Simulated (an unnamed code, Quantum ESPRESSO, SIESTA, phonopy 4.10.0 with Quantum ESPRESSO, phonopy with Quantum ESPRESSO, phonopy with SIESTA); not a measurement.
**Sr3Os (Pm-3m): frozen phonons in the unit cell**

Is this structure of Sr3Os (Pm-3m) stable at the zone centre, and do the programs agree?

Main program and level: Quantum ESPRESSO 7.5; DFT LDA, plane waves, GBRV ultrasoft pseudopotentials (first level).

The structure was built from a prototype and need not be the compound's stable phase.

## (1) The structure

The structure is cubic, space group Pm-3m (No. 221). Conventional cell: a = 5.561 Å, b = 5.561 Å, c = 5.561 Å, α = 90.00°, β = 90.00°, γ = 90.00°. Os has 12 Sr at 3.93 Å nearest. Nearest to Sr lie 8 Sr at 3.93 Å and 4 Os at 3.93 Å. Farther neighbours are not listed.

Coordinates:

```cif
data_structure
_symmetry_space_group_name_H-M 'Pm-3m'
_symmetry_Int_Tables_number 221
_cell_length_a 5.5606
_cell_length_b 5.5606
_cell_length_c 5.5606
_cell_angle_alpha 90.000
_cell_angle_beta 90.000
_cell_angle_gamma 90.000
_cell_volume 171.94
loop_
_atom_site_label
_atom_site_type_symbol
_atom_site_symmetry_multiplicity
_atom_site_Wyckoff_symbol
_atom_site_fract_x
_atom_site_fract_y
_atom_site_fract_z
_atom_site_occupancy
Os1 Os 1 a 0.00000 0.00000 0.00000 1
Sr1 Sr 3 c 0.00000 0.50000 0.50000 1
```

## (2) A probe with smearing

A cheap run with smearing and empty bands tells whether the crystal has a gap, which sets the smearing width and the k meshes later on.

This step: DFT LDA, scalar-relativistic, plane waves, PAW; PAW set soft_1 (unnamed code).

Input file input.yaml:

```yaml
crystal:
  lattice:
    - [5.56060791, 0.0, 0.0]
    - [0.0, 5.56060791, 0.0]
    - [0.0, 0.0, 5.56060791]
  atoms:
    - { symbol: Os, position: [0.0, 0.0, 0.0] }
    - { symbol: Sr, position: [0.0, 0.5, 0.5] }
    - { symbol: Sr, position: [0.5, 0.0, 0.5] }
    - { symbol: Sr, position: [0.5, 0.5, 0.0] }
kpoints:
  mp_grid: { grid: [4, 4, 4] }
hamiltonian:
  xc: lda
  pseudopotentials: { kind: paw, paw: { folder: soft_1 }, xc_functional: pbe }
scf:
  occupations: { method: gaussian, width: 0.1 }
output:
  forces: true
  stress: true
  eigenvalues: true
```

Started as:

```console
$ dft run input.yaml --threads 4 --pin off --max-ram 9216MiB --backend cpu --events-out ev --progress --plain --runs-dir out
```

Numbers of over 12 decimals in the logs are rounded to 6 here.

What it wrote:

```text
Engine: dft, aarch64-unknown-linux-gnu
Pseudopotentials: kind: paw
Pseudopotential: Os, paw, valence charge 16, recommended cutoff 420 eV (normal), soft_1/Os.paw
Pseudopotential: Sr, paw, valence charge 10, recommended cutoff 420 eV (normal), soft_1/Sr.paw
Functional definition: SPW92
  exchange = slater_x
  correlation = pw_c
Crystal: 4 atoms, lattice volume = 171.936 Å³
Basis set: ecut = 420 eV, 3407 PW (Γ)
Bands: 28, of which v1, the nominal top of the filled ones, is band 23 counted from 1 (22 counted from 0)
Symmetry: 48 space group operations
Space group: Pm-3m (ITA 221), of the structure as read, at distance tolerance 5.6e-5 Å
k-points: 10 of 64
Non-local potential: Os, projectors of the file, l = 0: 3, l = 1: 2, l = 2: 2, l = 3: 1
Non-local potential: Sr, projectors of the file, l = 0: 3, l = 1: 2, l = 2: 2
PAW form: soft (Blöchl's): semilocal exchange-correlation on the pseudo side does not see the compensation charge
[...]
Σ components = -21447.815922   (vs F -21447.815922, Δ=0.00e0)
--- Forces (eV/Å), atoms counted from 1 ---
  atom   1  Os    -0.00000000     0.00000000     0.00000000
  atom   2  Sr    -0.00000000     0.00000000    -0.00000000
  atom   3  Sr    -0.00000000     0.00000000     0.00000000
  atom   4  Sr    -0.00000000     0.00000000     0.00000000
  max |Σ_I F_I| component: 1.01e-29 eV/Å
--- Stress (GPa, compression-positive) ---
       -7.079559       0.000000       0.000000
        0.000000      -7.079559      -0.000000
        0.000000       0.000000      -7.079559
  P = ⅓ Tr σ = -7.0796 GPa (-70.796 kbar)
--- Band table (eV; the first three rows and the last of 10) ---
  k-point 0: bands = [... 19 lower, 5.1951, 5.6206, 5.6206, 5.6206, 7.7194, 7.7194, 7.7194, 8.0851, ... 1 higher]
  k-point 1: bands = [... 19 lower, 5.4082, 5.7038, 5.7177, 5.7177, 6.8830, 7.4601, 7.4601, 7.6091, ... 1 higher]
  k-point 2: bands = [... 19 lower, 5.7994, 5.8419, 5.8419, 6.0640, 6.2735, 7.1738, 7.1738, 7.4819, ... 1 higher]
  k-point 9: bands = [... 19 lower, 4.9428, 6.1082, 6.1082, 6.7770, 6.9659, 6.9659, 6.9659, 7.0292, ... 1 higher]
[key lines of the parts left out:]
SCF converged after 12 iterations
Free energy (F): -21447.815922 eV
Fermi energy:    6.238338 eV
```

Wall time 1.1 s (4 threads of Arm Neoverse V2, shared host); peak memory 0.41 GiB.

Worked out from the results:

```
pressure          : -7.080 GPa
volume per atom   : 42.98 Å³
gap on the k-mesh : 0 eV
```

No gap opens on this mesh, so smearing is kept; the start stands at -7.1 GPa.

## (3) The level's own cell, Quantum ESPRESSO LDA

A level has its own equilibrium cell, which is sought here; levels that aren't relaxed below take the first one's cell. Plane waves with GBRV ultrasoft potentials: the basis doesn't move with the atoms and converges with the cutoff.

This step: DFT LDA, plane waves, GBRV ultrasoft pseudopotentials (Quantum ESPRESSO 7.5).

Input file relax.py:

```python
import os
import numpy as np
from ase.io import read, write
from ase.calculators.espresso import Espresso, EspressoProfile
from ase.constraints import FixSymmetry
from ase.optimize import BFGS
from ase.filters import FrechetCellFilter

def calculator(label):
    return Espresso(profile=EspressoProfile(command='mpirun -n 4 pw.x -nk 4', pseudo_dir=os.path.abspath('pseudo')), directory=label,
                    pseudopotentials={'Os': 'Os.upf', 'Sr': 'Sr.upf'}, kpts=(8, 8, 8),
                    input_data=dict(ecutwfc=54.0, ecutrho=324.0, occupations='smearing', smearing='fd', degauss=0.00735, conv_thr=1e-10,
                                    mixing_beta=0.7, electron_maxstep=200, tprnfor=True, tstress=True, disk_io='none'))

atoms = read('POSCAR')
atoms.set_constraint(FixSymmetry(atoms, symprec=1e-3))
atoms.calc = calculator('relax')
opt = BFGS(FrechetCellFilter(atoms), trajectory='relax.traj')
if not opt.run(fmax=0.002, steps=80):
    raise RuntimeError('relaxation not converged')
print('cell', atoms.cell.cellpar().round(4), 'volume per atom', round(atoms.get_volume() / len(atoms), 4))
```

Input file POSCAR:

```
Os Sr
 1.0000000000000000
     5.5606079099999999    0.0000000000000000    0.0000000000000000
     0.0000000000000000    5.5606079099999999    0.0000000000000000
     0.0000000000000000    0.0000000000000000    5.5606079099999999
 Os  Sr 
   1   3
Direct
  0.0000000000000000  0.0000000000000000  0.0000000000000000
  0.0000000000000000  0.5000000000000000  0.5000000000000000
  0.5000000000000000  0.0000000000000000  0.5000000000000000
  0.5000000000000000  0.5000000000000000  0.0000000000000000
```

Started as:

```console
$ python relax.py
```

What it wrote:

```text
[clock times left out]
Step          Energy          fmax
BFGS:    0    -5565.675197        1.877086
BFGS:    1    -5565.823498        1.826870
BFGS:    2    -5566.783481        1.359663
BFGS:    3    -5567.408150        0.701591
BFGS:    4    -5567.569300        0.192820
BFGS:    5    -5567.581253        0.022290
BFGS:    6    -5567.581291        0.000508
cell [ 4.8002  4.8002  4.8002 90.     90.     90.    ] volume per atom 27.6521
```

Hardware: 4 MPI ranks.

Relaxation path:

```tsv
step	energy less that of the first step (eV)	volume (Å³)
1	0.0000	171.94
2	-0.1483	168.51
3	-1.1083	145.04
4	-1.7330	124.84
5	-1.8941	107.45
6	-1.9061	110.98
7	-1.9061	110.61
```

```tsv
cell as run	before	after	change
a (Å)	5.561	4.800	-13.7 %
b (Å)	5.561	4.800	-13.7 %
c (Å)	5.561	4.800	-13.7 %
volume (Å³/atom)	42.98	27.65	-35.7 %
```

Final coordinates:

```xyz
4
Lattice="4.8002 0.0000 0.0000 0.0000 4.8002 0.0000 0.0000 0.0000 4.8002" Properties=species:S:1:pos:R:3 pbc="T T T"
Os    0.0000    0.0000    0.0000
Sr    0.0000    2.4001    2.4001
Sr    2.4001    0.0000    2.4001
Sr    2.4001    2.4001    0.0000
```

Numbers from this step:

* volume per atom: 27.65 Å³

The cutoff is raised for this step, since the stress converges more slowly than the forces and a low one would shrink the cell.

## (4) Displaced cells, Quantum ESPRESSO LDA (own cell)

At the zone centre all cells move alike, so single atoms of the unit cell are moved, by 0.02 Å along the few directions that symmetry leaves unlike.

Input file forces.py:

```python
import os
import numpy as np
from ase.io import read, write
from ase.calculators.espresso import Espresso, EspressoProfile
from glob import glob

def calculator(label):
    return Espresso(profile=EspressoProfile(command='mpirun -n 4 pw.x -nk 4', pseudo_dir=os.path.abspath('pseudo')), directory=label,
                    pseudopotentials={'Os': 'Os.upf', 'Sr': 'Sr.upf'}, kpts=(8, 8, 8),
                    input_data=dict(ecutwfc=40.0, ecutrho=240.0, occupations='smearing', smearing='fd', degauss=0.00735, conv_thr=1e-10,
                                    mixing_beta=0.7, electron_maxstep=200, tprnfor=True, tstress=False, disk_io='none'))

forces = []
for name in sorted(glob('POSCAR-*')):
    atoms = read(name, format='vasp')
    atoms.calc = calculator(name.replace('POSCAR', 'disp'))
    forces.append(atoms.get_forces())
    print(name, 'energy', round(atoms.get_potential_energy(), 6), 'eV  largest force', round(float(abs(forces[-1]).max()), 5), 'eV/A', flush=True)
np.save('forces.npy', np.array(forces))
```

Input file POSCAR:

```
Os Sr
 1.0000000000000000
     4.8002393999999962    0.0000000000000000    0.0000000000000000
     0.0000000000000000    4.8002393999999962    0.0000000000000000
     0.0000000000000000    0.0000000000000000    4.8002393999999962
 Os  Sr 
   1   3
Direct
  0.0000000000000000  0.0000000000000000  0.0000000000000000
  0.0000000000000000  0.5000000000000000  0.5000000000000000
  0.5000000000000000  0.0000000000000000  0.5000000000000000
  0.5000000000000000  0.5000000000000000  0.0000000000000000
```

Input file displace.py:

```python
import phonopy
from phonopy.interface.calculator import read_crystal_structure, write_supercells_with_displacements

cell, info = read_crystal_structure('POSCAR', interface_mode='vasp')
ph = phonopy.Phonopy(cell, supercell_matrix=[1, 1, 1], primitive_matrix='P')
ph.generate_displacements(distance=0.02)
write_supercells_with_displacements('vasp', ph.supercell, ph.supercells_with_displacements)
ph.save('phonopy_disp.yaml')
print(len(ph.supercells_with_displacements), 'displaced supercells of', len(ph.supercell), 'atoms')
```

Started as:

```console
$ python displace.py
$ python forces.py
```

What it wrote:

```text
POSCAR-001 energy -5567.566659 eV  largest force 0.02087 eV/A
POSCAR-002 energy -5567.56591 eV  largest force 0.08774 eV/A
```

The largest force components lie between 0.021 and 0.088 eV/Å. The forces are taken at 40 Ry, well under the cutoff of the relaxation, so they carry a larger basis error.

## (5) Force constants by phonopy, Quantum ESPRESSO LDA (own cell)

Forces over shifts give the constants, symmetry fills in the rest, and the drift of the forces is removed so that the acoustic modes vanish at Γ.

Input file phonons.py:

```python
import numpy as np
import phonopy

ph = phonopy.load('phonopy_disp.yaml', produce_fc=False, is_nac=False)
f = np.load('forces.npy')
ph.forces = f - f.mean(axis=1, keepdims=True)
ph.produce_force_constants()
ph.symmetrize_force_constants()
ph.run_qpoints([[0, 0, 0]])
print('THz', np.round(ph.qpoints.frequencies[0], 3))
ph.set_irreps([0, 0, 0], degeneracy_tolerance=0.05)
ph.show_irreps()
```

Started as:

```console
$ python phonons.py
```

What it wrote:

```text
THz [-0.    -0.     0.     1.303  1.303  1.303  2.149  2.149  2.149  4.868
  4.868  4.868]

-------------------------------
  Irreducible representations
-------------------------------
q-point: [0. 0. 0.]
Point group: m-3m
Point group at q-point: m-3m

Original rotation matrices:

     1         2         3         4         5         6
 --------  --------  --------  --------  --------  --------
  1  0  0  -1  0  0   0 -1  0   0  1  0  -1  0  0   1  0  0
  0  1  0   0 -1  0   1  0  0  -1  0  0   0 -1  0   0  1  0
  0  0  1   0  0 -1   0  0  1   0  0 -1   0  0  1   0  0 -1

     7         8         9        10        11        12
 --------  --------  --------  --------  --------  --------
  0  1  0   0 -1  0   1  0  0  -1  0  0   0 -1  0   0  1  0
 -1  0  0   1  0  0   0 -1  0   0  1  0  -1  0  0   1  0  0
  0  0  1   0  0 -1   0  0 -1   0  0  1   0  0 -1   0  0  1

    13        14        15        16        17        18
 --------  --------  --------  --------  --------  --------
 -1  0  0   1  0  0   0  1  0   0 -1  0   0  0  1   0  0 -1
  0  1  0   0 -1  0   1  0  0  -1  0  0   1  0  0  -1  0  0
  0  0 -1   0  0  1   0  0 -1   0  0  1   0  1  0   0 -1  0

    19        20        21        22        23        24
 --------  --------  --------  --------  --------  --------
  0  0  1   0  0 -1   0  0  1   0  0 -1   0  0  1   0  0 -1
  0 -1  0   0  1  0  -1  0  0   1  0  0   0  1  0   0 -1  0
  1  0  0  -1  0  0   0 -1  0   0  1  0  -1  0  0   1  0  0

    25        26        27        28        29        30
 --------  --------  --------  --------  --------  --------
  0  0 -1   0  0  1   0  0 -1   0  0  1   0  0 -1   0  0  1
  1  0  0  -1  0  0   0 -1  0   0  1  0  -1  0  0   1  0  0
  0 -1  0   0  1  0  -1  0  0   1  0  0   0  1  0   0 -1  0

    31        32        33        34        35        36
 --------  --------  --------  --------  --------  --------
  0  0 -1   0  0  1   0  1  0   0 -1  0   1  0  0  -1  0  0
[...]
37        38        39        40        41        42
 --------  --------  --------  --------  --------  --------
[...]
43        44        45        46        47        48
 --------  --------  --------  --------  --------  --------
[...]
Transformation matrix:

 1.000  0.000  0.000
 0.000  1.000  0.000
 0.000  0.000  1.000

Rotation matrices after transformation matrix:

     E         i        C4        S4       C4^2       sgh
 --------  --------  --------  --------  --------  --------
[...]
C4        S4       C4^2       sgh       C2        sgd
 --------  --------  --------  --------  --------  --------
[...]
C4^2       sgh       C2        sgd       C3        S6
 --------  --------  --------  --------  --------  --------
[...]
C2        sgd       C3        S6        C4        S4
 --------  --------  --------  --------  --------  --------
[...]
C3        S6        C2        sgd       C3        S6
 --------  --------  --------  --------  --------  --------
[...]
C4        S4        C3        S6        C4        S4
 --------  --------  --------  --------  --------  --------
[...]
0  1  0   0 -1  0   0  0  1   0  0 -1   0  0  1   0  0 -1
  1  0  0  -1  0  0   1  0  0  -1  0  0   0 -1  0   0  1  0

    C3        S6        C2        sgd       C3        S6
 --------  --------  --------  --------  --------  --------
  0 -1  0   0  1  0  -1  0  0   1  0  0   0 -1  0   0  1  0
  0  0  1   0  0 -1   0  0  1   0  0 -1   0  0 -1   0  0  1
 -1  0  0   1  0  0   0  1  0   0 -1  0   1  0  0  -1  0  0

    C2        sgd       C3        S6        C4        S4
 --------  --------  --------  --------  --------  --------
 -1  0  0   1  0  0   0  1  0   0 -1  0   1  0  0  -1  0  0
  0  0 -1   0  0  1   0  0 -1   0  0  1   0  0 -1   0  0  1
  0 -1  0   0  1  0  -1  0  0   1  0  0   0  1  0   0 -1  0

Character table:

  1 (  -0.000): T1u
    ( 3,   0.0) ( 3, 180.0) ( 1,   0.0) ( 1, 180.0) ( 1, 180.0) ( 1,   0.0)
    ( 1,   0.0) ( 1, 180.0) ( 1, 180.0) ( 1,   0.0) ( 1, 180.0) ( 1,   0.0)
    ( 1, 180.0) ( 1,   0.0) ( 1, 180.0) ( 1,   0.0) ( 0,   0.0) ( 0,   0.0)
    ( 1, 180.0) ( 1,   0.0) ( 0,   0.0) ( 0,   0.0) ( 1,   0.0) ( 1, 180.0)
    ( 0,   0.0) ( 0,   0.0) ( 1, 180.0) ( 1,   0.0) ( 0,   0.0) ( 0,   0.0)
    ( 1,   0.0) ( 1, 180.0) ( 0,   0.0) ( 0,   0.0) ( 1,   0.0) ( 1, 180.0)
    ( 0,   0.0) ( 0,   0.0) ( 1, 180.0) ( 1,   0.0) ( 0,   0.0) ( 0,   0.0)
    ( 1, 180.0) ( 1,   0.0) ( 0,   0.0) ( 0,   0.0) ( 1,   0.0) ( 1, 180.0)

  4 (   1.303): T1u
    ( 3,   0.0) ( 3, 180.0) ( 1,   0.0) ( 1, 180.0) ( 1, 180.0) ( 1,   0.0)
    ( 1,   0.0) ( 1, 180.0) ( 1, 180.0) ( 1,   0.0) ( 1, 180.0) ( 1,   0.0)
    ( 1, 180.0) ( 1,   0.0) ( 1, 180.0) ( 1,   0.0) ( 0,   0.0) ( 0,   0.0)
    ( 1, 180.0) ( 1,   0.0) ( 0,   0.0) ( 0,   0.0) ( 1,   0.0) ( 1, 180.0)
    ( 0,   0.0) ( 0,   0.0) ( 1, 180.0) ( 1,   0.0) ( 0,   0.0) ( 0,   0.0)
    ( 1,   0.0) ( 1, 180.0) ( 0,   0.0) ( 0,   0.0) ( 1,   0.0) ( 1, 180.0)
    ( 0,   0.0) ( 0,   0.0) ( 1, 180.0) ( 1,   0.0) ( 0,   0.0) ( 0,   0.0)
    ( 1, 180.0) ( 1,   0.0) ( 0,   0.0) ( 0,   0.0) ( 1,   0.0) ( 1, 180.0)

  7 (   2.149): T2u
[...]
10 (   4.868): T1u
    ( 3,   0.0) ( 3, 180.0) ( 1,   0.0) ( 1, 180.0) ( 1, 180.0) ( 1,   0.0)
    ( 1,   0.0) ( 1, 180.0) ( 1, 180.0) ( 1,   0.0) ( 1, 180.0) ( 1,   0.0)
    ( 1, 180.0) ( 1,   0.0) ( 1, 180.0) ( 1,   0.0) ( 0,   0.0) ( 0,   0.0)
    ( 1, 180.0) ( 1,   0.0) ( 0,   0.0) ( 0,   0.0) ( 1,   0.0) ( 1, 180.0)
    ( 0,   0.0) ( 0,   0.0) ( 1, 180.0) ( 1,   0.0) ( 0,   0.0) ( 0,   0.0)
    ( 1,   0.0) ( 1, 180.0) ( 0,   0.0) ( 0,   0.0) ( 1,   0.0) ( 1, 180.0)
    ( 0,   0.0) ( 0,   0.0) ( 1, 180.0) ( 1,   0.0) ( 0,   0.0) ( 0,   0.0)
    ( 1, 180.0) ( 1,   0.0) ( 0,   0.0) ( 0,   0.0) ( 1,   0.0) ( 1, 180.0)
```

Numbers from this step:

```
highest optical zone-centre mode (no LO-TO term) : 162.4 cm⁻¹
lowest optical zone-centre mode                  : 43.47 cm⁻¹
```

No LO-TO term; unit eigenvectors of the mass-weighted matrix. The modes at Γ (shares of kinetic energy by element, %):

```tsv
mode	frequency (cm⁻¹)	symmetry	Os %	Sr %
1	0.0	T1u	42	58
2	0.0	T1u	42	58
3	0.0	T1u	42	58
4	43.5	T1u	57	43
5	43.5	T1u	57	43
6	43.5	T1u	57	43
7	71.7	T2u	0	100
8	71.7	T2u	0	100
9	71.7	T2u	0	100
10	162.4	T1u	1	99
11	162.4	T1u	1	99
12	162.4	T1u	1	99
```

Displacements in mode 6 (43.5 cm⁻¹), the largest set to 1:
```
Os1  0.00  0.53  1.00
Sr2  0.00 -0.43 -0.81
Sr3  0.00 -0.29 -0.81
Sr4  0.00 -0.43 -0.56
```

Displacements in mode 10 (162.4 cm⁻¹), the largest set to 1:
```
Os1  0.00 -0.02 -0.06
Sr2  0.00 -0.13 -0.43
Sr3  0.00  0.30 -0.43
Sr4  0.00 -0.13  1.00
```

The lowest optical mode at Γ lies at 43 cm⁻¹.

## (6) Relaxing the cell, SIESTA LDA DZP

A level has its own equilibrium cell, which is sought here; levels that aren't relaxed below take the first one's cell. Strictly confined atomic orbitals (DZP) keep the basis small; forces then carry an error of the basis and a ripple from the real-space grid.

This step: DFT LDA, numerical atomic orbitals (DZP), PseudoDojo norm-conserving pseudopotentials converted to PSML (SIESTA 5.4.2).

Input file relax.py:

```python
import os
import numpy as np
from ase.io import read, write
from ase.units import Rydberg
from ase.calculators.siesta import Siesta
from ase.calculators.siesta.parameters import Species
from ase.constraints import FixSymmetry
from ase.optimize import BFGS
from ase.filters import FrechetCellFilter

def calculator(label):
    return Siesta(label='siesta', directory=label, command='mpirun -n 4 siesta < PREFIX.fdf > PREFIX.out', xc='PW92', basis_set='DZP',
                  energy_shift=0.02 * Rydberg, mesh_cutoff=800 * Rydberg, spin='non-polarized', pseudo_path=os.path.abspath('pseudo'), symlink_pseudos=True,
                  species=[Species(symbol=e, basis_set='DZP', pseudopotential=e + '.psml') for e in ['Os', 'Sr']],
                  fdf_arguments={'kgrid.MonkhorstPack': ['10 0 0 0.0', '0 10 0 0.0', '0 0 10 0.0'], 'SCF.DM.Tolerance': 1e-6, 'MaxSCFIterations': 200, 'SCF.MustConverge': True,
                                 'ElectronicTemperature': '0.1 eV', 'SCF.Mixer.Weight': 0.2, 'SCF.Mixer.History': 8, 'Diag.ParallelOverK': True,
                                 'Grid.CellSampling': ['0.5 0.5 0.0', '0.5 0.0 0.5', '0.0 0.5 0.5']})

atoms = read('POSCAR')
atoms.set_constraint(FixSymmetry(atoms, symprec=1e-3))
atoms.calc = calculator('relax')
opt = BFGS(FrechetCellFilter(atoms), trajectory='relax.traj')
if not opt.run(fmax=0.002, steps=80):
    raise RuntimeError('relaxation not converged')
print('cell', atoms.cell.cellpar().round(4), 'volume per atom', round(atoms.get_volume() / len(atoms), 4))
```

POSCAR is that of step 4.

Started as:

```console
$ python relax.py
```

What it wrote:

```text
[clock times left out]
Step          Energy          fmax
BFGS:    0    -5536.872786        3.190565
BFGS:    1    -5537.285267        2.846100
BFGS:    2    -5538.533385        1.293973
BFGS:    3    -5538.863676        0.063714
BFGS:    4    -5538.864615        0.005403
BFGS:    5    -5538.864621        0.000178
cell [ 5.334  5.334  5.334 90.    90.    90.   ] volume per atom 37.9404
```

The steps of the relaxation:

```tsv
step	energy less that of the first step (eV)	volume (Å³)
1	0.0000	110.61
2	-0.4125	114.46
3	-1.6606	132.98
4	-1.9909	150.69
5	-1.9918	151.67
6	-1.9918	151.76
```

```tsv
conventional cell, symmetrised	before	after	change
a (Å)	4.800	5.334	+11.1 %
b (Å)	4.800	5.334	+11.1 %
c (Å)	4.800	5.334	+11.1 %
volume (Å³/atom)	27.65	37.94	+37.2 %
```

The relaxed structure:

```
Os Sr
1.0
     5.33401    0.00000    0.00000
     0.00000    5.33401    0.00000
     0.00000    0.00000    5.33401
Os Sr
1 3
Direct
  0.00000 0.00000 0.00000
  0.00000 0.50000 0.50000
  0.50000 0.00000 0.50000
  0.50000 0.50000 0.00000
```

Numbers from this step:

```yaml
volume_per_atom: 37.94 Å³
```

Its volume is 37.2 % above that of the first level, more than one functional should allow: the basis or the potentials of one of the two are at fault.

(Part 1 of 3 ends here.)

[Host names and launcher messages were left out of these logs when they were recorded.]

[Logs are printed without paths, hosts, clocks, repeated set-up lines and the standing remarks that a program may print on its own settings, such as how far it seeks lower states.]

[Hosts, paths, dates, database ids (printed as entryN), source tags and the programs' standing remarks are cut or masked in the printed files.]
